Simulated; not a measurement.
# Ionisation potential and electron affinity of PtSe2 (1T monolayer)

Wanted: ionisation potential and electron affinity of PtSe2 (1T monolayer) from density functionals and G0W0.

Program: an electronic-structure code. Level of theory: density functionals and G0W0, plane waves, PAW, Coulomb interaction cut off across the vacuum. Results are calculated unless marked as measured.

## (1) The structure

The cell holds 3 atoms: 1 Pt and 2 Se. Its edges and angles: a = 3.703 Å, b = 3.703 Å, c = 28.400 Å, α = 90.0°, β = 90.0°, γ = 120.0°. Vacuum lies along c.

The structure was relaxed with PBEsol. The runs that relaxed it are not among those shown. Spin-orbit coupling is left out unless a step names it. The Coulomb interaction is cut off across the vacuum.

## (2) PBEsol, 6×6×1 mesh

The cheap functional maps the bands first; the places of the edges decide which points the dearer methods must see.

This step: DFT, PBEsol, plane waves, PAW; PAW set soft_1.

File input.yaml:

```yaml
crystal:
  lattice:
    - [3.7031659121, 0.0, 0.0]
    - [-1.851582956, 3.2070357543, 0.0]
    - [0.0, 0.0, 28.4]
  atoms:
    - { symbol: Pt, position: [0.0, 0.0, 0.5] }
    - { symbol: Se, position: [0.3333333333, 0.6666666667, 0.5454944555] }
    - { symbol: Se, position: [0.6666666667, 0.3333333333, 0.4545055445] }
  periodic: [true, true, false]
kpoints:
  mp_grid: { grid: [6, 6, 1] }
  band_path:
    path:
      - [0, 0, 0]
      - [0.5, 0, 0]
      - [0.3333333333333, 0.3333333333333, 0]
      - [0, 0, 0]
    npoints: 10
hamiltonian:
  xc: pbesol
  pseudopotentials: { kind: paw, paw: { folder: soft_1 }, xc_functional: pbe }
scf:
  occupations: { method: fermi_dirac, width: 0.02 }
  n_extra_bands: 5
output:
  eigenvalues: true
  forces: true
  stress: true
  write_density: true
  write_potential: true
  elf: true
  volumetric_format: npy
```

Launch:

```
> dft run input.yaml --threads 3 --pin off --max-ram 92160MiB --backend cuda --events-out ev --progress --plain --runs-dir out --devices 1 --max-vram 13GiB
```

Numbers of over 12 decimals in the logs are rounded to 6 here.

What it wrote:

```text
scf.n_extra_bands = 5 over 25 filled bands (N_el = 50.0): the run solves 30 bands
GPUs: using 1 of 1 available (devices: 1).
Engine: dft, x86_64-unknown-linux-gnu
Pseudopotentials: kind: paw
Pseudopotential: Pt, paw, valence charge 18, recommended cutoff 420 eV (normal), soft_1/Pt.paw
Pseudopotential: Se, paw, valence charge 16, recommended cutoff 420 eV (normal), soft_1/Se.paw
Functional definition: PBEsol
  exchange = pbesol_x
  correlation = pbesol_c
device memory: the entry about to start is reckoned to put 4.2 GiB on a device that reports 36.9 GiB free (of which the cap on the GPU budget leaves the run 13.0 GiB)
GPU FFT provider: cuFFT
GPU libraries: cuBLAS 13.8.2, cuFFT 12.4.0, cuSOLVER 12.3.4
Crystal: 3 atoms, lattice volume = 337.284 Å³
Basis set: ecut = 420 eV, 6635 PW (Γ), exchange–correlation on 50×50×384 points (8 copies of the dense FFT grid, shifted against one another)
Bands: 30, of which v1, the nominal top of the filled ones, is band 25 counted from 1 (24 counted from 0)
Symmetry: 12 space group operations
Space group: P-3m1 (ITA 164), of the structure as read, at distance tolerance 7.0e-5 Å
k-points: 7 of 36
Non-local potential: Pt, projectors of the file, l = 0: 3, l = 1: 2, l = 2: 2, l = 3: 1
Non-local potential: Se, projectors of the file, l = 0: 2, l = 1: 2, l = 2: 3, l = 3: 1
PAW form: soft (Blöchl's): semilocal exchange-correlation on the pseudo side does not see the compensation charge
PAW frozen core: Pt, regenerated for the run's functional, and the local potential with it (the file was generated under x = pbe(κ = 0.804, μ = 0.219515), c = pbe(β = 0.066725))
PAW frozen core: Se, regenerated for the run's functional, and the local potential with it (the file was generated under x = pbe(κ = 0.804, μ = 0.219515), c = pbe(β = 0.066725))
PAW one-centre angular grid: Pt, 590 points (default); XC on 64 Gauss nodes
PAW one-centre angular grid: Se, 590 points (default); XC on 64 Gauss nodes
Initial density: superposition of atomic densities (neutral atoms: chi_scale 0, normalization atom)
Initial wavefunctions: pseudopotential atomic-orbital guess
GPU buffer pool allocated for 120000 grid points (all kernels)
GPU transforms: local potential and band sums: pruned to the plane-wave sphere, on 25×25×192
Functional: x = pbesol(κ = 0.804, μ = 0.123457), c = pbesol(β = 0.046)
SCF iter   1: F=—  HF=-23235.814423 eV  |F-HF|=—  |Δ(HF+E_count)|=         —  Δρ=3.51e-2  dr2=4.49e0  ethr=3.10e-3  ⟨swp⟩=13.1  Hψ=1288  notcnv=0
preconditioner: auto → Resta (q_TF=auto, 1.985 Å⁻¹)  ε∞=2.0  [insulator: Δε(μ)=1.869 eV  Ē_g=9.471 eV  σ=0.020 eV  W_gap=1.00  n_scr=34 (ndim 8)  ℏωp=9.5 eV  f_vac=0.778  D(μ)=0.00/eV (n_scr^D=0)  ε∞_Penn≈2.0  vacuum switching on, ρ_ref=6.5e-3 e/Å³]
SCF iter   2: F=—  HF=-23235.525124 eV  |F-HF|=—  |Δ(HF+E_count)|=   2.89e-1  Δρ=2.12e-2  dr2=3.03e0  ethr=3.10e-3  ⟨swp⟩=4.1  Hψ=592  notcnv=0  defer=7
SCF iter   3: F=—  HF=-23234.947750 eV  |F-HF|=—  |Δ(HF+E_count)|=   5.77e-1  Δρ=8.23e-3  dr2=9.40e-2  ethr=3.10e-3  ⟨swp⟩=3.0  Hψ=437  notcnv=0  defer=6
SCF iter   4: F=—  HF=-23234.921575 eV  |F-HF|=—  |Δ(HF+E_count)|=   2.62e-2  Δρ=7.32e-4  dr2=7.85e-4  ethr=1.88e-4  ⟨swp⟩=3.9  Hψ=458  notcnv=0  defer=7
SCF iter   5: F=—  HF=-23234.921451 eV  |F-HF|=—  |Δ(HF+E_count)|=   1.24e-4  Δρ=2.29e-4  dr2=1.38e-4  ethr=1.57e-6  ⟨swp⟩=3.9  Hψ=543  notcnv=0  defer=7
SCF iter   6: F=—  HF=-23234.921463 eV  |F-HF|=—  |Δ(HF+E_count)|=   1.18e-5  Δρ=7.47e-5  dr2=1.63e-5  ethr=2.77e-7  ⟨swp⟩=4.0  Hψ=506  notcnv=0  defer=7
SCF iter   7: F=—  HF=-23234.921705 eV  |F-HF|=—  |Δ(HF+E_count)|=   2.42e-4  Δρ=1.61e-5  dr2=1.01e-6  ethr=3.26e-8  ⟨swp⟩=2.9  Hψ=414  notcnv=0  defer=7
SCF iter   8: F=-23234.921706 eV  HF=-23234.921706 eV  |F-HF|=4.70e-8  |Δ(HF+E_count)|=   8.82e-7  Δρ=5.88e-6  dr2=8.03e-8  ethr=2.00e-10  ⟨swp⟩=26.7  Hψ=2467  notcnv=0
SCF 1 converged in 8 iterations: F = -23234.921706 eV  dr2 = 8.03e-8
[...]
device memory: the entry about to start is reckoned to put 3.0 GiB on a device that reports 37.7 GiB free (of which the cap on the GPU budget leaves the run 13.0 GiB)
NSCF: frozen V_eff on 31 k-points
WARN: The output density's exchange-correlation potential varies sharply where the density is thin. Do not read a vacuum level from v_tot or v_xc, or from such a field of the output density. On a cell that repeats whose density bears no net charge and no dipole along the vacuum's axis use v_es (v_loc + v_h of the components); under efield.dipole_correction with no amplitude use v_es + v_field, which holds any externa [...]
SCF converged after 8 iterations
Free energy (F): -23234.921706 eV
Harris-Foulkes:  -23234.921706 eV  (|F-HF|=4.70e-8)
Internal energy: -23234.921706 eV  (E = F + TS)
E sigma→0 (E₀):  -23234.921706 eV
Fermi energy:    -4.906048 eV
--- Per-component energies (eV) ---
  E_band       = -1853.370058
  E_kinetic    = 817.395352
  E_local      = -117399.662113  (includes V_loc(G=0)·N_el)
  E_nonlocal   = -497.857002
  E_hartree    = 58188.880228
  E_xc         = -399.680220
  E_vxc        = -450.904203  (∫ρ·V_xc dr)
  E_paw        = -13519.148257  (= ΣΔE_a)
  E_vpaw       = -700.087284  (= ΣTr[D̂ρ^β])
  E_aug_tail   = 0.000393  (compensation charges beyond the density's cutoff)
  E_ewald      = 49572.845979
  E_core_change = 2.303935  (= ΣΔE_core)
  E_smearing   = -0.000000  (= −TS)
  E_closure    = -0.000000  (closes the sum)
  Σ components = -23234.921706   (vs F -23234.921706, Δ=0.00e0)
--- Forces (eV/Å), atoms counted from 1 ---
  atom   1  Pt     0.00000000    -0.00000000     0.00000000
  atom   2  Se    -0.00000000     0.00000000     0.00666296
  atom   3  Se     0.00000000    -0.00000000    -0.00666296
  max |Σ_I F_I| component: 1.73e-18 eV/Å
--- 2D stress c σ (N/m, compression-positive) ---
        0.010643      -0.000000       0.000000
        0.000000       0.010643       0.000000
        0.000000       0.000000       0.000000
  P = ½ c Tr σ = 0.0106 N/m
--- Band table (eV; the first three rows and the last of 7) ---
  k-point 0: bands = [... 21 lower, -6.9665, -6.3555, -5.7516, -5.7516, -2.6584, -2.6584, -1.1033 (-1.1035°), -0.5077, ... 1 higher]
  k-point 1: bands = [... 21 lower, -7.7211, -5.9572, -5.8963, -5.8251, -4.0597, -3.0004, -0.2759 (-0.2773°), 0.0153, ... 1 higher]
  k-point 2: bands = [... 21 lower, -8.0814, -7.1383, -6.6317, -6.2995, -3.8926, -3.0427, -0.7549, 0.8598, ... 1 higher]
  k-point 6: bands = [... 21 lower, -8.3513, -8.0512, -6.7271, -6.7271, -3.8997, -3.8997, 0.4754, 2.5005, ... 1 higher]
  ° read free of the cell's end (the report's vacuum.weakly_bound_levels)
```

Run time: 9.5 s. Hardware: 1 × NVIDIA H100 80GB HBM3 (shared by 6 runs) with 3 threads of AMD EPYC 7R13 (Zen 3), shared host; peak memory 1 GiB.

Reading the cycles: dr2 is the Hartree energy of the density residual (eV), the measure of convergence; HF is the Harris–Foulkes estimate of the energy, which meets the free energy F at convergence.

This step gave:

```
filled bands                    : 25
gap                             : 1.424 eV
valence top at                  : k = (0.033, 0.033, 0.000)
conduction bottom at            : k = (0.250, 0.000, 0.000)
least direct gap                : 1.587 eV
cell height                     : 28.40 Å
thickness between outer atoms   : 2.584 Å
ionisation potential (top face) : 5.748 eV
electron affinity (top face)    : 4.323 eV
```

The gap is indirect, with the least direct gap 0.16 eV higher.

The planar mean of the electrostatic potential energy by height above the sheet's middle:

```
height above the sheet's middle (Å)  planar mean of the electrostatic potential energy (eV)
                                 -5                                                -0.00101
                                 -4                                                 -0.0173
                                 -3                                                  -0.295
                                 -2                                                   -5.16
                                 -1                                                   -9.25
                                  0                                                   -17.9
                                  1                                                   -9.25
                                  2                                                   -5.16
                                  3                                                  -0.295
                                  4                                                 -0.0173
                                  5                                                -0.00101
```

## (3) r2SCAN, 9×9×1 mesh

The meta-GGA depends on the orbitals through the kinetic-energy density, which usually opens the gap somewhat.

This step: DFT, r2SCAN, plane waves, PAW; PAW set soft_1.

File input.yaml:

```yaml
crystal:
  lattice:
    - [3.7031659121, 0.0, 0.0]
    - [-1.851582956, 3.2070357543, 0.0]
    - [0.0, 0.0, 28.4]
  atoms:
    - { symbol: Pt, position: [0.0, 0.0, 0.5] }
    - { symbol: Se, position: [0.3333333333, 0.6666666667, 0.5454944555] }
    - { symbol: Se, position: [0.6666666667, 0.3333333333, 0.4545055445] }
  periodic: [true, true, false]
kpoints:
  mp_grid: { grid: [9, 9, 1] }
  band_path:
    path:
      - [0.0, 0.0, 0.0]
      - [0.5, 0.0, 0.0]
      - [0.3333333333, 0.3333333333, 0.0]
      - [0.0333333333, 0.0333333333, 0.0]
      - [0.25, 0.0, 0.0]
      - [0.2, 0.0, 0.0]
    npoints: 1
hamiltonian:
  xc: r2scan
  pseudopotentials: { kind: paw, paw: { folder: soft_1 } }
scf:
  occupations: { method: fixed }
  n_extra_bands: 5
output:
  eigenvalues: true
  forces: true
  stress: true
```

What it wrote:

```text
[...]
GPUs: using 1 of 1 available (devices: 1).
[...]
GPU FFT provider: cuFFT
GPU libraries: cuBLAS 13.8.2, cuFFT 12.4.0, cuSOLVER 12.3.4
Crystal: 3 atoms, lattice volume = 337.284 Å³
Basis set: ecut = 500 eV, 8587 PW (Γ), exchange–correlation on 120×120×864 points (64 copies of the dense FFT grid, shifted against one another)
Bands: 30, of which v1, the nominal top of the filled ones, is band 25 counted from 1 (24 counted from 0)
Symmetry: 12 space group operations
[...]
k-points: 12 of 81
[...]
GPU buffer pool allocated for 194400 grid points (all kernels)
GPU transforms: local potential: pruned to the plane-wave sphere, on 27×27×216; band sums: pruned to the plane-wave sphere, on 30×30×216
[...]
--- Forces (eV/Å), atoms counted from 1 ---
  atom   1  Pt    -0.00000000     0.00000000    -0.00000000
  atom   2  Se    -0.00000000     0.00000000     0.32228424
  atom   3  Se     0.00000000    -0.00000000    -0.32228424
  max |Σ_I F_I| component: 5.55e-17 eV/Å
--- 2D stress c σ (N/m, compression-positive) ---
        0.842665      -0.000000       0.000000
       -0.000000       0.842665       0.000000
        0.000000       0.000000       0.000000
  P = ½ c Tr σ = 0.8427 N/m
--- Band table (eV; the first three rows and the last of 12) ---
  k-point 0: bands = [... 21 lower, -7.2508, -6.5785, -6.0106, -6.0106, -2.7140, -2.7140, -0.6448 (-0.6457°), -0.1422, ... 1 higher]
  k-point 1: bands = [... 21 lower, -7.6809, -6.3527, -6.0874, -6.0209, -3.5049, -2.9094, -0.2379 (-0.2410°), 0.1108, ... 1 higher]
  k-point 2: bands = [... 21 lower, -8.2460, -6.4344, -6.2723, -6.1350, -4.3485, -3.1329, 0.3181 (0.3165°), 0.5403, ... 1 higher]
  k-point 11: bands = [... 21 lower, -8.7560, -8.3238, -7.0500, -7.0500, -3.9339, -3.9339, 0.7117, 2.9674, ... 1 higher]
  ° read free of the cell's end (the report's vacuum.weakly_bound_levels)
[key lines of the parts left out:]
SCF converged after 8 iterations
Free energy (F): -23495.838041 eV
Fermi energy:    -6.010574 eV
```

It took 7.1 s on 1 × NVIDIA H100 80GB HBM3 (shared by 6 runs) with 3 threads; peak memory 1.5 GiB; 8.8 s of CPU time.

This step gave:

```
gap                             : 1.660 eV
valence top at                  : k = (0.033, 0.033, 0.000)
conduction bottom at            : k = (0.000, 0.222, 0.000)
least direct gap                : 1.787 eV
cell height                     : 28.40 Å
thickness between outer atoms   : 2.584 Å
ionisation potential (top face) : 6.008 eV
electron affinity (top face)    : 4.349 eV
```

The gap stands +0.24 eV against PBEsol.

## (4) HSE06, 6×6×1 mesh

The screened hybrid is the usual rung above semilocal functionals: a quarter of exact exchange, cut off beyond a few ångström.

This step: DFT, HSE06, plane waves, PAW; PAW set soft_1.

input.yaml, as its differences from that of step 3:

```diff
@@ -11,3 +11,3 @@
 kpoints:
-  mp_grid: { grid: [9, 9, 1] }
+  mp_grid: { grid: [6, 6, 1] }
   band_path:
@@ -22,3 +22,3 @@
 hamiltonian:
-  xc: r2scan
+  xc: hse06
   pseudopotentials: { kind: paw, paw: { folder: soft_1 } }
@@ -27,5 +27,4 @@
   n_extra_bands: 5
+  convergence: { dr2_threshold: 1.0e-10 }
 output:
   eigenvalues: true
-  forces: true
-  stress: true
```

What it wrote:

```text
[...]
GPUs: using 1 of 1 available (devices: 1).
[...]
davidson cushion auto → on  (no smearing: the cushion is to keep the highest requested band from converging to the state above it; pin scf.eigensolver.cushion to override)
[...]
GPU FFT provider: cuFFT
GPU libraries: cuBLAS 13.8.2, cuFFT 12.4.0, cuSOLVER 12.3.4
Crystal: 3 atoms, lattice volume = 337.284 Å³
Basis set: ecut = 420 eV, 6635 PW (Γ)
[...]
k-point 0: bands = [... 21 lower, -7.8816, -6.7946, -6.1765, -6.1765, -2.4128, -2.4128, -0.8322, -0.3448, ... 1 higher]
  k-point 1: bands = [... 21 lower, -8.6085, -6.6137, -6.3598, -6.3492, -3.8853, -2.7428, -0.1456, 0.0701, ... 1 higher]
  k-point 2: bands = [... 21 lower, -9.0765, -7.9205, -7.3083, -6.9045, -3.7059, -2.7726, -0.2912, 1.1354, ... 1 higher]
  k-point 6: bands = [... 21 lower, -9.6742, -8.6870, -7.6436, -7.6436, -3.6625, -3.6625, 1.0663, 2.8966, ... 1 higher]
  the weakly bound empty levels are not read free of the cell's end (exact_exchange)
[key lines of the parts left out:]
Free energy (F): -23469.229209 eV
Fermi energy:    -6.176517 eV
```

It took 34 s on 1 × NVIDIA H100 80GB HBM3 (shared by 6 runs) with 3 threads; peak memory 1.6 GiB; 50 s of CPU time.

This step gave:

```
gap                             : 2.020 eV
valence top at                  : Γ
conduction bottom at            : k = (0.250, 0.000, 0.000)
least direct gap                : 2.216 eV
ionisation potential (top face) : 6.176 eV
electron affinity (top face)    : 4.156 eV
```

The gap stands +0.60 eV against PBEsol.

## (5) PBE0, 6×6×1 mesh

PBE0 differs from HSE06 by long-range exchange, so the pair shows what that tail is worth.

This step: DFT, PBE0, plane waves, PAW; PAW set soft_1.

input.yaml, as its differences from that of step 4:

```diff
@@ -22,3 +22,3 @@
 hamiltonian:
-  xc: hse06
+  xc: pbe0
   pseudopotentials: { kind: paw, paw: { folder: soft_1 } }
@@ -27,3 +27,2 @@
   n_extra_bands: 5
-  convergence: { dr2_threshold: 1.0e-10 }
 output:
```

What it wrote:

```text
[...]
GPUs: using 1 of 1 available (devices: 1).
[...]
GPU FFT provider: cuFFT
GPU libraries: cuBLAS 13.8.2, cuFFT 12.4.0, cuSOLVER 12.3.4
Crystal: 3 atoms, lattice volume = 337.284 Å³
Basis set: ecut = 420 eV, 6635 PW (Γ)
Bands: 30, of which v1, the nominal top of the filled ones, is band 25 counted from 1 (24 counted from 0)
Symmetry: 12 space group operations
[...]
k-points: 7 of 36
[...]
k-point 0: bands = [... 21 lower, -8.2877, -7.1680, -6.5106, -6.5106, -2.0643, -2.0643, -0.5525, -0.1313, ... 1 higher]
  k-point 1: bands = [... 21 lower, -9.0130, -6.9771, -6.7006, -6.6903, -3.5725, -2.3958, 0.0978, 0.2740, ... 1 higher]
  k-point 2: bands = [... 21 lower, -9.4874, -8.3026, -7.6713, -7.2607, -3.3735, -2.4166, 0.0648, 1.3947, ... 1 higher]
  k-point 6: bands = [... 21 lower, -10.0959, -9.0568, -8.0312, -8.0312, -3.3130, -3.3130, 1.4452, 3.2536, ... 1 higher]
  the weakly bound empty levels are not read free of the cell's end (exact_exchange)
[key lines of the parts left out:]
Free energy (F): -23466.292682 eV
Fermi energy:    -6.510605 eV
```

Wall time 31 s (1 × NVIDIA H100 80GB HBM3 (shared by 6 runs) with 3 threads); peak memory 1.6 GiB; 33 s of CPU time.

Numbers from this step:

```
gap                             : 2.644 eV
valence top at                  : Γ
conduction bottom at            : k = (0.250, 0.000, 0.000)
least direct gap                : 2.843 eV
ionisation potential (top face) : 6.511 eV
electron affinity (top face)    : 3.866 eV
```

The gap stands +1.22 eV against PBEsol.

## (6) G0W0@PBEsol, 170 bands, 6×6×1 mesh

Now the one-shot GW correction: screening in the RPA, then the self-energy of the levels asked for. This step takes PAW set soft_1 files.

This step: G0W0 on PBEsol, plane waves, PAW; PAW set soft_1.

File input.yaml:

```yaml
crystal:
  lattice:
    - [3.7031659121, 0.0, 0.0]
    - [-1.851582956, 3.2070357543, 0.0]
    - [0.0, 0.0, 28.4]
  atoms:
    - { symbol: Pt, position: [0.0, 0.0, 0.5] }
    - { symbol: Se, position: [0.3333333333, 0.6666666667, 0.5454944555] }
    - { symbol: Se, position: [0.6666666667, 0.3333333333, 0.4545055445] }
  periodic: [true, true, false]
kpoints:
  mp_grid: { grid: [6, 6, 1] }
hamiltonian:
  xc: pbesol
  pseudopotentials: { kind: paw, paw: { folder: soft_1 }, xc_functional: pbe }
scf:
  occupations: { method: fixed }
gw:
  n_empty_bands: 145
  ecut_chi: 33.0
  qp_bands: [v2, c2]
  qp_kpoints: band_edges
  screening: { model: contour_deformation }
```

What it wrote:

```text
GPUs: using 1 of 1 available (devices: 1).
[...]
GPU FFT provider: cuFFT
GPU libraries: cuBLAS 13.8.2, cuFFT 12.4.0, cuSOLVER 12.3.4
Crystal: 3 atoms, lattice volume = 337.284 Å³
Basis set: ecut = 420 eV, 6635 PW (Γ)
Bands: 30, of which v1, the nominal top of the filled ones, is band 25 counted from 1 (24 counted from 0)
Symmetry: 12 space group operations
[...]
k-points: 7 of 36
[...]
1    27     -3.0003   -16.3437    -2.7578   -20.0554  0.6967    -1.9852    -2.0463  root
[...]
6    24     -6.7271   -25.1849     3.6802   -21.5291  0.6941    -6.7027    -6.7027  root
     6    25     -6.7271   -25.1849     3.6802   -21.5291  0.6941    -6.7027    -6.7027  root
     6    26     -3.8997   -15.7059    -2.6409   -19.2546  0.7172    -2.9466    -2.9918  root
     6    27     -3.8997   -15.7059    -2.6409   -19.2546  0.7172    -2.9466    -2.9918  root
[key lines of the parts left out:]
SCF converged after 8 iterations
Free energy (F): -23234.921715 eV
Fermi energy:    -5.751531 eV
```

Run time: 12 s. Hardware: 1 × NVIDIA H100 80GB HBM3 (shared by 6 runs) with 3 threads; peak memory 1.3 GiB; 19 s of CPU time.

Numbers from this step:

```
bands summed                                 : 170
plane waves in the screening matrix          : 141
G0W0 gap on the mesh                         : 2.419 eV
k of the valence top                         : 0, 0, 0
k of the conduction bottom                   : 0, 0.1667, 0
starting gap on the mesh                     : 1.692 eV
least direct G0W0 gap on the computed points : 2.514 eV
```

The gap on the mesh goes from 1.69 eV to 2.42 eV, a correction of +0.73 eV. Between the two edge states, bare exchange in place of the xc potential would open the gap by 4.63 eV, and correlation takes back 3.90 eV. The start differs from the 1.42 eV found before because this mesh misses an edge.

(Part 1 of 2 ends here.)

[Paths, hosts, dates, memory and timing lines, banners, echoed tables and standing remarks are left out of the program output.]

[Logs are printed without paths, hosts, clocks, repeated set-up lines and the standing remarks that a program may print on its own settings, such as how far it seeks lower states.]

[Runs of the session that timed out or met a known fault of the program may be left out.]

[Cells called generated may have been cut or substituted from an entry of the Crystallography Open Database or the Materials Project.]

[Hosts, paths, dates, database ids (printed as entryN), source tags and the programs' standing remarks are cut or masked in the printed files.]
